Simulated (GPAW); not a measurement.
# Screening of a field by Cr2CCl2 MXene monolayer, part 2 of 2

Aim: the dipole that a field along the normal induces in Cr2CCl2 MXene monolayer.

GPAW 26.7.0; GPAW, PAW setups; layer in a repeated cell with vacuum, relaxation of atoms and in-plane cell (the session's first sound run).

So far, upper work function (eV): step 3 (plane waves, PBE) 5.21.

## (7) Field on

Level of this step: GPAW, PAW setups; slab in vacuum (GPAW).

File run.py:

```python
import json
import numpy as np
from ase import Atoms
from gpaw import GPAW, PW
from gpaw.external import ConstantElectricField

slab = Atoms(
    ['Cl', 'Cr', 'C', 'Cr', 'Cl'],
    positions=[
        [-0.00000, 1.83484, 8.00000],
        [1.58902, 0.91743, 9.65187],
        [-0.00000, -0.00000, 10.58319],
        [-0.00000, 1.83484, 11.51451],
        [1.58902, 0.91743, 13.16637]],
    cell=[[3.17805, -0.0, 0.0], [-1.58902, 2.75227, 0.0], [0.0, 0.0, 21.1664]],
    pbc=[True, True, False],
    magmoms=[0.0, 2.0, 0.0, 2.0, 0.0])

slab.calc = GPAW(mode=PW(500), xc='PBE', kpts={'size': (12, 12, 1), 'gamma': True},
                 occupations={'name': 'fermi-dirac', 'width': 0.05}, nbands='160%',
                 convergence={'density': 1e-05}, maxiter=200,
                 poissonsolver={'dipolelayer': 'xy'},
                 external=ConstantElectricField(0.05, [0, 0, 1]),
                 symmetry={'tolerance': 1e-3}, txt='slab.txt')
result = {}
energy = slab.get_potential_energy()
fermi = slab.calc.get_fermi_level()
v = slab.calc.get_electrostatic_potential().mean((0, 1)) - fermi
n = slab.calc.get_pseudo_density().mean((0, 1))
L = slab.cell[2, 2]
z = np.arange(len(v)) * L / len(v)
low, high = slab.positions[:, 2].min(), slab.positions[:, 2].max()
below, above = np.interp([low - 5.8, high + 5.8], z, v)
slopes = [np.interp(x, z, np.gradient(v, z)) for x in (low - 5.8, high + 5.8)]
eps = np.array([[slab.calc.get_eigenvalues(k, s) for k in range(len(slab.calc.get_ibz_k_points()))]
                for s in range(slab.calc.get_number_of_spins())]) - fermi
top, bottom = eps[eps < 0].max(), eps[eps > 0].min()
dipole = slab.get_dipole_moment()[2]
print(f'energy {energy:.4f} eV, Fermi level {fermi:.4f} eV, dipole {dipole:.5f} e A')
print(f'potential 5.8 A off the faces, from the Fermi level: lower {below:.4f} eV, upper {above:.4f} eV')
print(f'slope of the potential there: lower {slopes[0]:.5f}, upper {slopes[1]:.5f} eV/A')
print(f'nearest levels on the mesh: {top:.4f} and {bottom:.4f} eV')
print('magnetic moment', round(slab.get_magnetic_moment(), 3))
result.update(energy=energy, fermi=fermi, dipole=dipole, below=below, above=above, slopes=slopes, edges=[top, bottom],
              z=z.tolist(), v=v.tolist(), n=n.tolist(), positions=slab.positions.tolist(),
              forces=slab.get_forces(apply_constraint=False).tolist(), moments=slab.get_magnetic_moments().tolist())
json.dump(result, open('result.json', 'w'))
```

Command:

```console
> OMP_NUM_THREADS=1 OPENBLAS_NUM_THREADS=1 python run.py
```

The program printed:

```text
energy -33.7133 eV, Fermi level -0.3680 eV, dipole 0.01625 e A
potential 5.8 A off the faces, from the Fermi level: lower 5.3721 eV, upper 5.0359 eV
slope of the potential there: lower -0.00007, upper 0.00007 eV/A
nearest levels on the mesh: -0.0244 and 0.0104 eV
magnetic moment 3.261
```

Wall time 18 min (1 thread of Arm Neoverse V1, shared host); peak memory 0.65 GiB.

The electrostatic potential energy of an electron (without an applied field's), less the Fermi level, planar mean oscillates, so the rows of the table below give means over windows of 1.42 Å about each position, cut where the curve ends. Its maxima inside the range that stand out by 2 % of the span (Å: eV): 8.8: -2.89, 10.2: -10.2, 11.0: -10.2, 12.4: -3.05. Its minima: 8.0: -18.7, 9.6: -14.6, 10.6: -13.3, 11.5: -14.7, 13.1: -19.0.

The electrostatic potential energy of an electron (without an applied field's), less the Fermi level, planar mean by z; means over each step:

z (Å), electrostatic potential energy of an electron (without an applied field's), less the Fermi level, planar mean (eV) and a bar from the least value:
```
     0.71        5.3 ##############################
     2.13        5.4 ##############################
     3.55        5.4 ##############################
     4.97        5.4 ##############################
     6.39        4.9 #############################
     7.81       -8.8 #####
     9.23       -8.6 #####
    10.65      -11.6 
    12.07       -8.1 ######
    13.49       -8.1 ######
    14.91        4.7 #############################
    16.33        5.0 #############################
    17.75        5.0 #############################
    19.17        5.0 #############################
    20.59        5.1 #############################
```

## (8) Field on

Edit run.py of step 7 so:

```diff
@@ -22,3 +22,3 @@
                  poissonsolver={'dipolelayer': 'xy'},
-                 external=ConstantElectricField(0.05, [0, 0, 1]),
+                 external=ConstantElectricField(0.1, [0, 0, 1]),
                  symmetry={'tolerance': 1e-3}, txt='slab.txt')
```

The program printed:

```text
energy -33.7145 eV, Fermi level -0.3682 eV, dipole 0.03253 e A
potential 5.8 A off the faces, from the Fermi level: lower 5.5407 eV, upper 4.8678 eV
slope of the potential there: lower -0.00007, upper 0.00008 eV/A
nearest levels on the mesh: -0.0244 and 0.0104 eV
magnetic moment 3.261
```

Run time: 17 min. Hardware: 1 thread; peak memory 0.66 GiB.

The electrostatic potential energy of an electron (without an applied field's), less the Fermi level, planar mean oscillates, so the rows of the table below give means over windows of 1.42 Å about each position, cut where the curve ends. Its maxima inside the range that stand out by 2 % of the span (Å: eV): 8.8: -2.80, 10.2: -10.2, 11.0: -10.3, 12.4: -3.14. Its minima: 8.0: -18.6, 9.6: -14.6, 10.6: -13.3, 11.5: -14.7, 13.1: -19.1.

Electrostatic potential energy of an electron (without an applied field's), less the Fermi level, planar mean against z; means over each step:

| z (Å) | electrostatic potential energy of an electron (without an applied field's), less the Fermi level, planar mean (eV) |
| --- | --- |
| 0.71 | 5.50 |
| 2.13 | 5.54 |
| 3.55 | 5.54 |
| 4.97 | 5.54 |
| 6.39 | 5.04 |
| 7.81 | -8.70 |
| 9.23 | -8.51 |
| 10.65 | -11.6 |
| 12.07 | -8.21 |
| 13.49 | -8.24 |
| 14.91 | 4.56 |
| 16.33 | 4.86 |
| 17.75 | 4.87 |
| 19.17 | 4.87 |
| 20.59 | 4.90 |

The dipole is now 0.0325 e Å, against -4.4e-5 in the run without a field.

## (9) In a field

Edit run.py of step 8 so:

```diff
@@ -22,3 +22,3 @@
                  poissonsolver={'dipolelayer': 'xy'},
-                 external=ConstantElectricField(0.1, [0, 0, 1]),
+                 external=ConstantElectricField(0.2, [0, 0, 1]),
                  symmetry={'tolerance': 1e-3}, txt='slab.txt')
```

The program printed:

```text
energy -33.7194 eV, Fermi level -0.3691 eV, dipole 0.06505 e A
potential 5.8 A off the faces, from the Fermi level: lower 5.8784 eV, upper 4.5328 eV
slope of the potential there: lower -0.00007, upper 0.00008 eV/A
nearest levels on the mesh: -0.0245 and 0.0105 eV
magnetic moment 3.261
```

It took 21 min on 1 thread; peak memory 0.65 GiB.

The dipole is now 0.0650 e Å, against -4.4e-5 in the run without a field.

## (10) Field on

Edit run.py of step 9 so:

```diff
@@ -22,3 +22,3 @@
                  poissonsolver={'dipolelayer': 'xy'},
-                 external=ConstantElectricField(0.2, [0, 0, 1]),
+                 external=ConstantElectricField(0.3, [0, 0, 1]),
                  symmetry={'tolerance': 1e-3}, txt='slab.txt')
```

The program printed:

```text
energy -33.7275 eV, Fermi level -0.3702 eV, dipole 0.09761 e A
potential 5.8 A off the faces, from the Fermi level: lower 6.2172 eV, upper 4.1978 eV
slope of the potential there: lower -0.00007, upper 0.00008 eV/A
nearest levels on the mesh: -0.0245 and 0.0105 eV
magnetic moment 3.261
```

Elapsed: 17 min, on 1 thread; peak memory 0.65 GiB.

The dipole is now 0.0976 e Å, against -4.4e-5 in the run without a field.

## (11) The series

The members are put on one axis.

This step: induced dipole against applied field (GPAW 26.7.0).

Dipole along the normal against field:

| field (V/Å) | dipole along the normal (e·Å) |
| --- | --- |
| -0.200 | -0.0651 |
| -0.100 | -0.0325 |
| -0.050 | -0.0163 |
| 0.000 | -4.4e-5 |
| 0.050 | 0.0163 |
| 0.100 | 0.0325 |
| 0.200 | 0.0650 |
| 0.300 | 0.0976 |

## (12) Summary of results

| Item | Value |
| --- | --- |
| work function, upper and lower face | 5.208 and 5.200 eV |
| dipole along the normal | -4.4e-5 e Å, near the numerical noise |
| induced dipole per field | 0.325 e Å per V/Å |
| out-of-plane polarisability per area, α/(ε0 A) | 6.73 Å |

What this shows: The field induces 0.325 e Å per V/Å, a polarisable thickness α/(ε0 A) of 6.73 Å beside 5.17 Å between the outermost nuclei. A perfect conductor would give the distance between its two image planes; a dielectric of thickness t gives t(1 - 1/ε). The induced dipole is linear in the field over this range. The starting lattice was a guess from atomic radii; the relaxation moved it by 12 %. One magnetic start was tried; another order may lie lower. The layer's cell and atoms come from the relaxation; spin-orbit coupling and temperature are left out.

[Logs are printed without paths, hosts, clocks, repeated set-up lines and the standing remarks that a program may print on its own settings, such as how far it seeks lower states.]

[Hosts, paths, dates, database ids (printed as entryN), source tags and the programs' standing remarks are cut or masked in the printed files.]
